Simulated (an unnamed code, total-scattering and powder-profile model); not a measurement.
**What does this PDF say?**

The sample is crystalline Zn3Pb. Simulated PDF in the usual small-box form: Gaussian pair peaks weighted by bi bj/⟨b⟩² (atomic numbers for X-rays), the baseline −4πρ₀r, resolution damping and a Fourier cut at Qmax. Settings: X-ray weights (bi = Z), Uiso Pb 0.0087, Zn 0.0129 Å², Qmax 24 Å⁻¹, Qdamp 0.03 Å⁻¹, Qbroad 0.017 Å⁻¹, δ₂ 2 Å², r up to 20.0 Å.

r (Å), G (Å⁻²) and a bar from the least value:
```
     0.90      -0.58 #########
     1.10      -0.71 #########
     1.20      -0.77 #########
     1.40      -0.90 #########
     1.50      -0.96 #########
     1.70      -1.09 ########
     1.80      -1.15 ########
     2.00      -1.28 ########
     2.20      -1.42 ########
     2.30      -1.46 ########
     2.50      -1.57 ########
     2.60      -1.39 ########
     2.80       2.40 ###############
     3.00       4.90 ####################
     3.10       2.09 ###############
     3.30       1.72 ##############
     3.40       2.49 ################
     3.60      -0.75 #########
     3.70      -1.96 #######
     3.90      -2.48 ######
     4.10      -2.61 #####
     4.20      -2.67 #####
     4.40      -2.67 #####
     4.50      -2.13 ######
     4.70       3.96 ##################
     4.80       6.36 #######################
     5.00      -0.02 ###########
     5.20      -3.01 #####
     5.30      -2.56 ######
     5.50       3.52 ##################
     5.60       7.12 #########################
     5.80       4.54 ####################
     6.00      -0.93 #########
     6.10      -2.68 #####
     6.30      -3.91 ###
     6.40      -3.96 ###
     6.60      -2.99 #####
     6.70      -1.66 #######
     6.90      -1.94 #######
     7.10      -3.18 ####
     7.20      -1.18 ########
     7.40       6.24 #######################
     7.50       7.64 ##########################
     7.70       2.10 ###############
     7.90      -3.85 ###
     8.00      -4.04 ###
     8.20       1.92 ##############
     8.30       5.01 #####################
     8.50      -0.08 ##########
     8.60      -1.25 ########
     8.80       2.92 ################
     9.00      -1.29 ########
     9.10      -4.04 ###
     9.30      -5.28 
     9.40      -4.35 ##
     9.60      -1.40 ########
     9.70      -1.65 #######
     9.90       2.29 ###############
    10.10       9.77 ##############################
    10.20       7.06 #########################
    10.40      -2.64 #####
    10.50      -3.71 ###
    10.70       0.96 #############
    10.90      -0.90 #########
    11.00      -1.00 #########
    11.20       2.09 ###############
    11.30       0.57 ############
    11.50      -4.83 #
    11.60      -5.36 
    11.80      -3.92 ###
```

**Question.** Assign the peaks at low r and give the coordination.

| maximum (Å) | G (Å⁻²) | heaviest pairs near it |
| --- | --- | --- |
| 2.94 | 5.6 | Pb–Zn 2.942 Å, 8 per Pb on average; Zn–Zn 2.942 Å, 5.3 per Zn on average |
| 3.39 | 2.5 | Pb–Zn 3.397 Å, 6 per Pb on average; Zn–Zn 3.397 Å, 4 per Zn on average |

Weights bi bj/⟨b⟩² an atom pair: Pb–Pb 3.64, Pb–Zn 1.33, Zn–Zn 0.49.

Below the shortest distance G follows −4πρ₀r with ρ₀ = 0.0510 Å⁻³, a slope of -0.641 Å⁻³. The cut at Qmax adds ripples of period 2π/Qmax = 0.26 Å.

The structure:

Space group Fm-3m (no. 225), a = 6.7934 Å.

| site | atom | x | y | z |
| --- | --- | --- | --- | --- |
| 4a | Pb | 0 | 0 | 0 |
| 4b | Zn | 1/2 | 0 | 0 |
| 8c | Zn | 1/4 | 1/4 | 3/4 |

A made-up structure: cell and coordinates come from a r2SCAN relaxation of a made-up starting structure.

Run time: 4.2 s on 4 threads of AMD EPYC 7R13 (Zen 3), shared host (unnamed code, cell relaxation, r2SCAN, Zn3Pb, 4 atoms, k-mesh 7×7×7, cutoff 500 eV).

[Logs are printed without paths, hosts, clocks, repeated set-up lines and the standing remarks that a program may print on its own settings, such as how far it seeks lower states.]

[A formula made up here can match a known compound.]
